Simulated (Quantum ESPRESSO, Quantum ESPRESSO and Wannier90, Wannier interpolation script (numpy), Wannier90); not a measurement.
# 2H CoCl2 monolayer: intrinsic Hall effects

Wanted: a Wannier model of 2H CoCl2 monolayer with spin–orbit coupling, checked against the run, and its Hall response.

Method: PBE, plane waves, spinors with spin–orbit coupling; Wannier interpolation, in Quantum ESPRESSO and Wannier90.

### 1. The starting structure

The cell holds 3 atoms: 1 Co and 2 Cl. Cell: a = 2.905 Å, b = 2.905 Å, c = 15.950 Å, α = 90.0°, β = 90.0°, γ = 120.0°. own sheet built from covalent radii, 13 A of vacuum; start for a relaxation. Vacuum lies along c.

 

### 2. Coarse relaxation

The built sheet is only a guess, so atoms and in-plane cell are relaxed first, cheaply: no spin–orbit coupling and a coarse mesh. The height of the cell is held.

relax.in

```
&control
  calculation = 'vc-relax', prefix = 'w', outdir = './tmp', pseudo_dir = './pseudo', forc_conv_thr = 2e-03, etot_conv_thr = 1e-5, nstep = 45
/
&system
  ibrav = 0, nat = 3, ntyp = 2
  ecutwfc = 86
  occupations = 'smearing', smearing = 'fd', degauss = 0.003675
  nspin = 2
  starting_magnetization(1) = 0.265
/
&electrons
  conv_thr = 1e-09, mixing_beta = 0.4, electron_maxstep = 100
/
&ions
/
&cell
  cell_dofree = '2Dxy', press_conv_thr = 2.0
/
CELL_PARAMETERS angstrom
 2.9047200000 0.0000000000 0.0000000000
 -1.4523600000 2.5155610000 0.0000000000
 0.0000000000 0.0000000000 15.9500000000
ATOMIC_SPECIES
 Co 1.0 Co.upf
 Cl 1.0 Cl.upf
ATOMIC_POSITIONS crystal
 Co 0.0000000000 0.0000000000 0.5000000000
 Cl 0.3333333300 0.6666666700 0.5925710600
 Cl 0.3333333300 0.6666666700 0.4074289400
K_POINTS automatic
 6 6 1 0 0 0
```

The run is started by

```sh
OMP_NUM_THREADS=1 mpirun -n 4 pw.x -nk 4 -in relax.in > relax.out
```

The log of the run:

```text
[excerpt: banner, timings and solver notes left out]
Program PWSCF v.7.5 starts
     bravais-lattice index     =            0
     lattice parameter (alat)  =       5.4891  a.u.
     unit-cell volume          =     786.4958 (a.u.)^3
     number of atoms/cell      =            3
     number of atomic types    =            2
     number of electrons       =        31.00
     number of Kohn-Sham states=           20
[...]
General routines
     Parallel routines
=------------------------------------------------------------------------------=
   JOB DONE.
=------------------------------------------------------------------------------=
Note: The following floating-point exceptions are signalling: IEEE_DENORMAL
   JOB DONE.
=------------------------------------------------------------------------------=
Note: The following floating-point exceptions are signalling: IEEE_DENORMAL
[key lines of the parts left out:]
!    total energy              =    -371.74929337 Ry
total magnetization       =     3.00 Bohr mag/cell
the Fermi energy is    -0.4488 ev
convergence has been achieved in  16 iterations
```

Elapsed: 2.5 min, on 4 MPI ranks of Intel Xeon Platinum 8375C at 2.90GHz (Ice Lake), shared host.

Over 9 geometries the lattice constant goes from 2.905 to 3.189 Å and the thickness between the outer atoms from 2.95 to 3.09 Å; the total force ends at 0.0065 eV/Å.

### 3. Relaxation

A finer mesh and a tighter force limit finish the relaxation; a new start also renews the basis for the changed cell.

relax.in

```
&control
  calculation = 'vc-relax', prefix = 'w', outdir = './tmp', pseudo_dir = './pseudo', forc_conv_thr = 4e-04, etot_conv_thr = 1e-5, nstep = 45
/
&system
  ibrav = 0, nat = 3, ntyp = 2
  ecutwfc = 86
  occupations = 'smearing', smearing = 'fd', degauss = 0.003675
  nspin = 2
  starting_magnetization(1) = 0.265
/
&electrons
  conv_thr = 1e-09, mixing_beta = 0.4, electron_maxstep = 100
/
&ions
/
&cell
  cell_dofree = '2Dxy', press_conv_thr = 0.5
/
CELL_PARAMETERS angstrom
 3.1892164585 0.0000000000 0.0000000000
 -1.5946082293 2.7619424712 0.0000000000
 0.0000000000 0.0000000000 15.9500000000
ATOMIC_SPECIES
 Co 1.0 Co.upf
 Cl 1.0 Cl.upf
ATOMIC_POSITIONS crystal
 Co -0.0000000000 0.0000000000 0.5000000000
 Cl 0.3333333333 0.6666666667 0.5968270036
 Cl 0.3333333333 0.6666666667 0.4031729964
K_POINTS automatic
 8 8 1 0 0 0
```

The log of the run:

```text
[excerpt: banner, timings and solver notes left out]
[banner, memory and clock lines left out]
     bravais-lattice index     =            0
     lattice parameter (alat)  =       6.0267  a.u.
     unit-cell volume          =     948.1039 (a.u.)^3
     number of atoms/cell      =            3
     number of atomic types    =            2
     number of electrons       =        31.00
[...]
0.00000000   0.00000000  -0.00001126            0.00        0.00       -1.66
     XML data file, charge density, pseudopotentials, collected wavefunctions
                                        0.00s GPU  (    1988 calls)
Note: The following floating-point exceptions are signalling: IEEE_DENORMAL
                                        0.00s GPU  (    1988 calls)
Note: The following floating-point exceptions are signalling: IEEE_DENORMAL
[key lines of the parts left out:]
!    total energy              =    -371.76037105 Ry
total magnetization       =     3.00 Bohr mag/cell
the Fermi energy is    -0.9822 ev
convergence has been achieved in  15 iterations
```

Run time: 3.2 min. Hardware: 4 MPI ranks.

Over 10 geometries the lattice constant goes from 3.189 to 3.327 Å and the thickness between the outer atoms from 3.09 to 3.01 Å; the total force ends at 0.001 eV/Å.

### 4. SCF on spinors

Without spin–orbit coupling the anomalous Hall conductivity of a collinear magnet vanishes, so the run uses two-component states. It also sets the energy scale for the windows of the Wannier step. With the coupling on, the direction of the moments lowers the symmetry and decides which components may be finite.

Starting order: parallel moments, majority spin along (0.00, 0.00, 1.00).

scf.in

```
&control
  calculation = 'scf', prefix = 'w', outdir = './tmp', pseudo_dir = './pseudo'
/
&system
  ibrav = 0, nat = 3, ntyp = 2
  ecutwfc = 82
  occupations = 'smearing', smearing = 'fd', degauss = 0.003675
  nbnd = 39
  noncolin = .true., lspinorb = .true.
  starting_magnetization(1) = 0.265, angle1(1) = 0.0000, angle2(1) = 0.0000
/
&electrons
  conv_thr = 1e-09, mixing_beta = 0.4, mixing_mode = 'plain', electron_maxstep = 100
/
CELL_PARAMETERS angstrom
 3.32725418 0.00000000 0.00000000
 -1.66362709 2.88148664 0.00000000
 0.00000000 0.00000000 15.95000000
ATOMIC_SPECIES
 Co 1.0 Co.upf
 Cl 1.0 Cl.upf
ATOMIC_POSITIONS crystal
 Co 0.00000000 0.00000000 0.50000000
 Cl 0.33333333 0.66666667 0.59432399
 Cl 0.33333333 0.66666667 0.40567601
K_POINTS automatic
 7 7 1 0 0 0
```

The run is started by

```sh
OMP_NUM_THREADS=1 mpirun -n 4 pw.x -nk 4 -in scf.in > scf.out
```

The log of the run:

```text
[excerpt: banner, timings and solver notes left out]
[banner, memory and clock lines left out]
     bravais-lattice index     =            0
     lattice parameter (alat)  =       6.2876  a.u.
     unit-cell volume          =    1031.9529 (a.u.)^3
     number of atoms/cell      =            3
     number of atomic types    =            2
     number of electrons       =        31.00
     number of Kohn-Sham states=           39
     kinetic-energy cutoff     =      82.0000  Ry
     charge density cutoff     =     328.0000  Ry
     scf convergence threshold =      1.0E-09
     mixing beta               =       0.4000
     number of iterations used =            8  plain     mixing
     Exchange-correlation= PBE
                           (   1   4   3   4   0   0   0)
     Noncollinear calculation with spin-orbit
     celldm(1)=   6.287599  celldm(2)=   0.000000  celldm(3)=   0.000000
     celldm(4)=   0.000000  celldm(5)=   0.000000  celldm(6)=   0.000000
     crystal axes: (cart. coord. in units of alat)
               a(1) = (   1.000000   0.000000   0.000000 )
               a(2) = (  -0.500000   0.866025   0.000000 )
               a(3) = (   0.000000   0.000000   4.793743 )
     reciprocal axes: (cart. coord. in units 2 pi/alat)
               b(1) = (  1.000000  0.577350 -0.000000 )
               b(2) = (  0.000000  1.154701  0.000000 )
               b(3) = (  0.000000 -0.000000  0.208605 )
     PseudoPot. # 1 for Co read from file:
     ./pseudo/Co.upf
     Pseudo is Norm-conserving + core correction, Zval = 17.0
     Generated using ONCVPSP code by D. R. Hamann
     PseudoPot. # 2 for Cl read from file:
     ./pseudo/Cl.upf
     Pseudo is Norm-conserving + core correction, Zval =  7.0
     Generated using ONCVPSP code by D. R. Hamann
     atomic species   valence    mass     pseudopotential
     Co               17.00     1.00000     Co( 1.00)
     Cl                7.00     1.00000     Cl( 1.00)
     12 Sym. Ops. (no inversion) found
   Cartesian axes
     site n.     atom                  positions (alat units)
         1        Co     tau(   1) = (   0.0000000   0.0000000   2.3968713  )
         2        Cl     tau(   2) = (  -0.0000000   0.5773503   2.8490362  )
         3        Cl     tau(   3) = (  -0.0000000   0.5773503   1.9447064  )
     number of k points=    12  Fermi-Dirac smearing, width (Ry)=  0.0037
                       cart. coord. in units 2pi/alat
        k(    1) = (   0.0000000   0.0000000   0.0000000), wk =   0.0204082
[... cut ...]
    -3.6550  -3.0872  -3.0666  -2.3770  -2.1678  -1.9852  -1.3449  -0.7926
     0.0286   0.2108   3.3147   3.7264   4.9184   5.3242   6.9134
          k = 0.2857 0.4949 0.0000 ( 12985 PWs)   bands (ev):
   -97.6510 -95.1776 -61.8384 -61.3569 -60.3979 -58.7112 -58.1247 -57.8046
   -16.5899 -16.3038 -16.0901 -15.7716  -6.7932  -6.5203  -6.4839  -6.0969
    -5.7360  -5.7172  -5.6649  -5.5314  -5.4724  -4.9977  -4.8384  -3.8177
    -3.6624  -3.1225  -2.9178  -2.6182  -2.1461  -1.8664  -1.4659  -0.6513
    -0.0195   0.1953   3.7663   4.1616   4.6898   5.0997   7.6033
          k =-0.1429 0.2474 0.0000 ( 12937 PWs)   bands (ev):
   -97.6512 -95.1779 -61.8360 -61.3570 -60.3944 -58.7079 -58.1252 -57.8012
   -17.1590 -16.8809 -16.5163 -16.2158  -6.6648  -6.3891  -6.0410  -5.5744
    -5.5139  -5.3299  -4.8457  -4.6636  -4.1184  -4.0431  -4.0095  -3.7373
    -3.6176  -2.9032  -2.7673  -2.6726  -2.1726  -2.0140  -0.9889  -0.9385
    -0.3528   0.0002   3.8480   4.2333   5.1279   5.2534   5.5053
          k =-0.1429 0.4124 0.0000 ( 12932 PWs)   bands (ev):
   -97.6510 -95.1777 -61.8377 -61.3569 -60.3963 -58.7096 -58.1249 -57.8036
   -16.8042 -16.5178 -16.2495 -15.9376  -6.8398  -6.5281  -6.2536  -6.2232
    -5.8791  -5.5743  -5.5121  -4.8824  -4.5329  -4.4611  -4.4051  -3.9257
    -3.6446  -3.0939  -2.8181  -2.5925  -2.1587  -2.0185  -1.1317  -0.9830
    -0.1298   0.1866   3.7384   4.1823   5.2210   5.5182   6.4490
          k =-0.1429 0.5774 0.0000 ( 12965 PWs)   bands (ev):
   -97.6510 -95.1776 -61.8385 -61.3568 -60.3972 -58.7105 -58.1247 -57.8048
   -16.6312 -16.3401 -16.1211 -15.8032  -7.1954  -6.9227  -6.5430  -6.0953
    -5.9705  -5.6834  -5.5521  -4.9643  -4.7468  -4.6469  -4.5667  -3.9055
    -3.6448  -3.0935  -2.9546  -2.3797  -2.1759  -1.9363  -1.2671  -0.9234
     0.0637   0.1887   3.3277   3.7157   4.9321   5.3137   6.9172
          k =-0.2857 0.4949 0.0000 ( 12985 PWs)   bands (ev):
   -97.6510 -95.1776 -61.8388 -61.3568 -60.3974 -58.7107 -58.1247 -57.8052
   -16.5932 -16.3002 -16.0905 -15.7714  -6.7707  -6.5355  -6.5061  -6.0805
    -5.7337  -5.7067  -5.6542  -5.4911  -5.4612  -5.0418  -4.8647  -3.9643
    -3.6440  -3.1093  -2.8091  -2.6057  -2.1722  -1.7943  -1.4070  -0.7894
    -0.0227   0.2144   3.7839   4.1486   4.7175   5.0752   7.5858
     the Fermi energy is    -0.9864 ev
!    total energy              =    -371.71498752 Ry
     estimated scf accuracy    <          2.2E-10 Ry
     smearing contrib. (-TS)   =      -0.00230110 Ry
     internal energy E=F+TS    =    -371.71268642 Ry
     The total energy is F=E-TS. E is the sum of the following terms:
     one-electron contribution =   -1223.96972605 Ry
     hartree contribution      =     615.24139818 Ry
     xc contribution           =     -74.00952134 Ry
     ewald contribution        =     311.02516280 Ry
     total magnetization       =     0.00     0.00     3.00 Bohr mag/cell
     absolute magnetization    =     3.05 Bohr mag/cell
     convergence has been achieved in  12 iterations
     XML data file, charge density, pseudopotentials, collected wavefunctions
                                        0.00s GPU  (     180 calls)
                                        0.00s GPU  (     180 calls)
```

Wall time 78 s (4 MPI ranks); 5.2 min of CPU time.

Numbers from this step:

```yaml
fermi_energy: -0.9864 eV
magnetization: 0, 0, 3 μB
absolute_magnetization: 3.05 μB
```

Spin moment in the sphere by atom:

```
atom  x (μB)  y (μB)  z (μB)  size
 Co1    0.00    0.00    2.44  2.44
 Cl2    0.00    0.00    0.22  0.22
 Cl3    0.00    0.00    0.22  0.22
```

The run ends ferromagnetic, in the typed pattern.

### 5. Reference path

A path that lies mostly off the mesh serves as the test of the interpolation.

bands.in

```
&control
  calculation = 'bands', prefix = 'w', outdir = './tmp', pseudo_dir = './pseudo', verbosity = 'low'
/
&system
  ibrav = 0, nat = 3, ntyp = 2
  ecutwfc = 82
  occupations = 'smearing', smearing = 'fd', degauss = 0.003675
  nbnd = 39
  noncolin = .true., lspinorb = .true.
  starting_magnetization(1) = 0.265, angle1(1) = 0.0000, angle2(1) = 0.0000
/
&electrons
  conv_thr = 1e-09, mixing_beta = 0.4, mixing_mode = 'plain', electron_maxstep = 100, diago_full_acc = .true.
/
CELL_PARAMETERS angstrom
 3.32725418 0.00000000 0.00000000
 -1.66362709 2.88148664 0.00000000
 0.00000000 0.00000000 15.95000000
ATOMIC_SPECIES
 Co 1.0 Co.upf
 Cl 1.0 Cl.upf
ATOMIC_POSITIONS crystal
 Co 0.00000000 0.00000000 0.50000000
 Cl 0.33333333 0.66666667 0.59432399
 Cl 0.33333333 0.66666667 0.40567601
K_POINTS crystal_b
4
 0.00000000 0.00000000 0.00000000 10
 0.50000000 0.00000000 0.00000000 10
 0.33333333 0.33333333 0.00000000 10
 0.00000000 0.00000000 0.00000000 10
```

The run is started by

```sh
OMP_NUM_THREADS=1 mpirun -n 4 pw.x -nk 4 -in bands.in > bands.out
```

The log of the run:

```text
[excerpt: banner, timings and solver notes left out]
[banner, memory and clock lines left out]
     bravais-lattice index     =            0
     lattice parameter (alat)  =       6.2876  a.u.
     unit-cell volume          =    1031.9529 (a.u.)^3
     number of atoms/cell      =            3
     number of atomic types    =            2
     number of electrons       =        31.00
     number of Kohn-Sham states=           39
     kinetic-energy cutoff     =      82.0000  Ry
     charge density cutoff     =     328.0000  Ry
     Exchange-correlation= PBE
[...]
-0.4191  -0.3123   2.5291   2.7996   4.4765   4.4856   4.5472
          k = 0.0000 0.0000 0.0000 ( 12897 PWs)   bands (ev):
   -97.6515 -95.1782 -61.8339 -61.3573 -60.3920 -58.7056 -58.1257 -57.7981
   -17.5649 -17.2946 -16.8266 -16.5378  -7.1663  -6.8970  -5.0385  -4.9857
    -4.9390  -4.8624  -4.1231  -3.9250  -3.9124  -3.8705  -3.3449  -3.2249
    -3.2026  -2.3292  -2.2296  -2.1527  -2.1526  -1.8636  -0.7174  -0.6494
    -0.4109  -0.3283   2.3861   2.6527   4.4107   4.4224   4.4872
     XML data file, pseudopotentials, collected wavefunctions
                                        0.00s GPU  (     573 calls)
                                        0.00s GPU  (     573 calls)
```

Run time: 2.3 min. Hardware: 4 MPI ranks.

### 6. States on the Wannier mesh

This interface needs every point of a uniform mesh, without symmetry, and many empty states for the outer window.

nscf.in

```
&control
  calculation = 'nscf', prefix = 'w', outdir = './tmp', pseudo_dir = './pseudo', verbosity = 'low'
/
&system
  ibrav = 0, nat = 3, ntyp = 2
  ecutwfc = 82
  occupations = 'smearing', smearing = 'fd', degauss = 0.003675
  nbnd = 102
  noncolin = .true., lspinorb = .true.
  starting_magnetization(1) = 0.265, angle1(1) = 0.0000, angle2(1) = 0.0000
  nosym = .true., noinv = .true.
/
&electrons
  conv_thr = 1e-09, mixing_beta = 0.4, mixing_mode = 'plain', electron_maxstep = 100, diago_full_acc = .true.
/
CELL_PARAMETERS angstrom
 3.32725418 0.00000000 0.00000000
 -1.66362709 2.88148664 0.00000000
 0.00000000 0.00000000 15.95000000
ATOMIC_SPECIES
 Co 1.0 Co.upf
 Cl 1.0 Cl.upf
ATOMIC_POSITIONS crystal
 Co 0.00000000 0.00000000 0.50000000
 Cl 0.33333333 0.66666667 0.59432399
 Cl 0.33333333 0.66666667 0.40567601
K_POINTS crystal
25
 0.0000000000 0.0000000000 0.0000000000 0.04000000
 0.0000000000 0.2000000000 0.0000000000 0.04000000
 0.0000000000 0.4000000000 0.0000000000 0.04000000
 ... (the rest of the uniform mesh)
```

The run is started by

```sh
OMP_NUM_THREADS=1 mpirun -n 4 pw.x -nk 4 -in nscf.in > nscf.out
```

The log of the run:

```text
[excerpt: banner, timings and solver notes left out]
[banner, memory and clock lines left out]
     bravais-lattice index     =            0
     lattice parameter (alat)  =       6.2876  a.u.
     unit-cell volume          =    1031.9529 (a.u.)^3
     number of atoms/cell      =            3
     number of atomic types    =            2
     number of electrons       =        31.00
     number of Kohn-Sham states=          102
     kinetic-energy cutoff     =      82.0000  Ry
     charge density cutoff     =     328.0000  Ry
[...]
13.8008  13.8309  13.8794  13.9095  14.3403  14.4379  14.7439  14.8366
    14.9428  15.1320  15.1369  15.3358  15.3419  15.3861  15.7065  15.7930
    16.5201  16.7337  17.3794  17.5989  17.6618  17.6769  17.7464  17.8108
    18.5989  18.7024  18.7434  18.8229  18.8971  19.0088  20.3953  20.5768
    20.9666  21.0300  21.0952  21.1986  21.2360  21.3243
     the Fermi energy is    -0.9889 ev
     (compare with:    -0.9864 eV, computed in scf)
     XML data file, pseudopotentials, collected wavefunctions
                                        0.00s GPU  (     440 calls)
                                        0.00s GPU  (     440 calls)
```

Wall time 5.7 min (4 MPI ranks); 23 min of CPU time.

### 7. Overlaps, projections and spin matrices

Overlaps between neighbouring points give spreads and the position operator; the spin matrices serve the spin current.

pw2wan.in

```
&inputpp
  outdir = './tmp', prefix = 'w', seedname = 'w'
  write_mmn = .true., write_amn = .true., write_spn = .true., spn_formatted = .true.
/
```

The run is started by

```sh
OMP_NUM_THREADS=1 mpirun -n 4 pw2wannier90.x -in pw2wan.in > pw2wannier90.out
```

The log of the run:

```text
[excerpt: banner, timings and solver notes left out]
[banner, memory and clock lines left out]
     Reading nscf_save data
     ./tmp/w.save/
     IMPORTANT: XC functional enforced from input :
     Exchange-correlation= PBE
                           (   1   4   3   4   0   0   0)
     Any further DFT definition will be discarded
     Please, verify this is what you really want
     Reading collected, re-writing distributed wavefunctions
      Spin CASE ( non-collinear )
  Wannier mode is: standalone
  -----------------
  *** Reading nnkp
  -----------------
[...]
0.000000    0.000000    2.396871  2  1  1    1.000000
[... cut ...]
  *** Compute  A projections
  Number of local k points =       25
  AMN calculated
  ---------------
  *** Compute  M
  ---------------
  Number of local k points =       25
  MMN calculated
  ------------------
  *** Compute  Spin
  ------------------
  Number of local k points =       25
  SPIN calculated
  *** Orbital terms are not computed
  *** SHC terms are not computed
  ----------------
  *** Write bands
  ----------------
  *** Plot info is not printed
  *** Parity info is not printed
  ------------
  *** Stop pp
  ------------
     Internal routines:
     Internal routines:
```

The job ended after 45 s (4 MPI ranks; 3 min of CPU time).

(Part 1 of 3 ends here.)

[Logs and program files are shortened in this print: banners, set-up blocks, solver, clock and traceback lines can be left out without a mark of their own.]

[Logs are printed without paths, hosts, clocks, repeated set-up lines and the standing remarks that a program may print on its own settings, such as how far it seeks lower states.]

[Hosts, paths, dates, database ids (printed as entryN), source tags and the programs' standing remarks are cut or masked in the printed files.]

[Where a cell is said to come from a database of computed structures, the database is the Materials Project.]

[Lattice constants of own cells that a recipe calls measured were typed without a cited source.]
